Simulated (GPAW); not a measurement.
Consider wurtzite (ZnO)1-x(CdO)x, x = 0.125.

```xyz
16
Lattice="6.6025 0.0000 0.0000 0.0000 5.7179 0.0000 0.0000 0.0000 5.2886" Properties=species:S:1:pos:R:3 pbc="T T T"
Zn    6.5994    5.6621    0.0087
O     6.6010    1.8981    0.4365
Cd    0.0024    1.8999    2.6636
O     6.6013    5.5334    3.3116
Zn    1.6904    2.8738    0.0115
O     1.6651    4.7670    0.6496
Zn    1.6934    4.7663    2.6449
O     1.7888    2.9272    3.3248
Zn    3.2970    0.0002    5.2849
O     3.3023    1.8827    0.6487
Zn    3.3054    1.8937    2.6379
O     3.2975    0.0299    3.2933
Zn    4.9106    2.8788    0.0110
O     4.9315    4.7706    0.6504
Zn    4.9041    4.7716    2.6450
O     4.8194    2.9309    3.3236
```

Absorber: atom 2, with 3 Zn at 2.00 Å and 1 Cd at 2.23 Å (distorted tetrahedral). Method: GPAW, PBE, excited-electron core hole (neutral cell), 16-atom cell with 5.3 Å between holes, 4×4×4 k points, dipole transitions, Gaussian full width 0.9 eV up to 4 eV, rising linearly to 3.5 eV at 25 eV.

Q: Predict the near-edge structure at the O K edge.

Main maxima up to 24 eV above the zero (height): 4.6 eV (1.92), 6.8 eV (2.90) and 12.4 eV (1.09). A K edge sees empty p states on the absorber. The total-energy difference is 538.64 eV. One term is added: -8.91 eV, since the hole is spin-paired here and a spin-polarised one costs that much less in the free atom (computed apart). The photon energy is then 529.73 eV. The functional leaves an error of a few eV in such absolute values.

The O K spectrum (energy from the bottom of the conduction band, which holds the excited electron; intensity scaled to a mean of 1 over the first 20 eV):

```
E (eV)  isotropic  ε ∥ x  ε ∥ y  ε ∥ z
 -2.00       0.00   0.00   0.00   0.00
 -1.25       0.00   0.00   0.00   0.00
 -0.50       0.00   0.00   0.00   0.00
  0.25       0.01   0.01   0.01   0.00
  1.00       0.08   0.08   0.08   0.08
  1.75       0.22   0.19   0.18   0.30
  2.50       0.61   0.51   0.41   0.90
  3.25       1.05   1.01   0.92   1.22
  4.00       1.62   1.65   1.73   1.47
  4.75       1.91   1.98   1.92   1.83
  5.50       1.97   1.91   2.32   1.69
  6.25       2.73   2.62   3.21   2.36
  7.00       2.86   3.76   3.17   1.67
  7.75       2.04   2.49   2.12   1.50
  8.50       0.91   0.96   0.85   0.94
  9.25       0.72   0.55   0.57   1.03
 10.00       0.87   0.64   0.64   1.32
 10.75       0.89   0.83   0.83   1.01
 11.50       0.96   1.07   1.13   0.69
 12.25       1.09   1.31   1.44   0.52
 13.00       1.01   1.25   1.36   0.41
 13.75       0.75   0.91   0.94   0.39
 14.50       0.55   0.61   0.58   0.46
 15.25       0.48   0.45   0.41   0.57
 16.00       0.46   0.37   0.35   0.65
 16.75       0.46   0.35   0.33   0.69
 17.50       0.49   0.38   0.36   0.71
 18.25       0.55   0.46   0.45   0.76
 19.00       0.66   0.55   0.57   0.85
 19.75       0.78   0.67   0.70   0.97
 20.50       0.89   0.81   0.82   1.06
 21.25       1.01   0.98   0.95   1.09
 22.00       1.12   1.17   1.11   1.07
 22.75       1.24   1.35   1.33   1.03
 23.50       1.34   1.48   1.53   1.00
 24.25       1.38   1.53   1.62   0.99
 25.00       1.36   1.48   1.56   1.03
 25.75       1.26   1.33   1.36   1.09
 26.50       1.14   1.15   1.13   1.15
 27.25       1.03   0.98   0.94   1.16
 28.00       0.94   0.87   0.82   1.14
 28.75       0.88   0.81   0.76   1.08
 29.50       0.84   0.78   0.73   1.00
```

The holes are only 5.3 Å apart, so the shape is probably not converged with cell size; no larger cell was run here. The mesh is coarse (0.30 Å⁻¹ between points), so small maxima may be mesh ripples. Lifetime broadening is put in by hand, and intensities beyond about 20 eV depend on it and on the partial waves.

What the underlying runs cost (GPAW, PBE, Zn7CdO8, 16 atoms, cutoff 500 eV), all on 4 MPI ranks of Arm Neoverse V2, shared host:

| run | k-mesh | spectrum's k-mesh | empty bands | core hole | wall time |
| --- | --- | --- | --- | --- | --- |
| SCF | 3×4×4 | – | – | – | 66 s |
| core-level spectrum | 3×3×3 | 4×4×4 | 104 | XCH | 3.5 min |

[Banner, clock and machine lines of the logs are left out without a mark of their own.]

[Logs are printed without paths, hosts, clocks, repeated set-up lines and the standing remarks that a program may print on its own settings, such as how far it seeks lower states.]

[Hosts, paths, dates, database ids (printed as entryN), source tags and the programs' standing remarks are cut or masked in the printed files.]

[Lists of maxima count a maximum above −3 eV only where it reaches 4 % of the highest in the window and stands out from its surroundings by 2 % of it (1.5 % where it reaches 55 %); shoulders and weaker maxima are passed over, and of the rest the first, up to two pre-edge ones and the few strongest are named.]
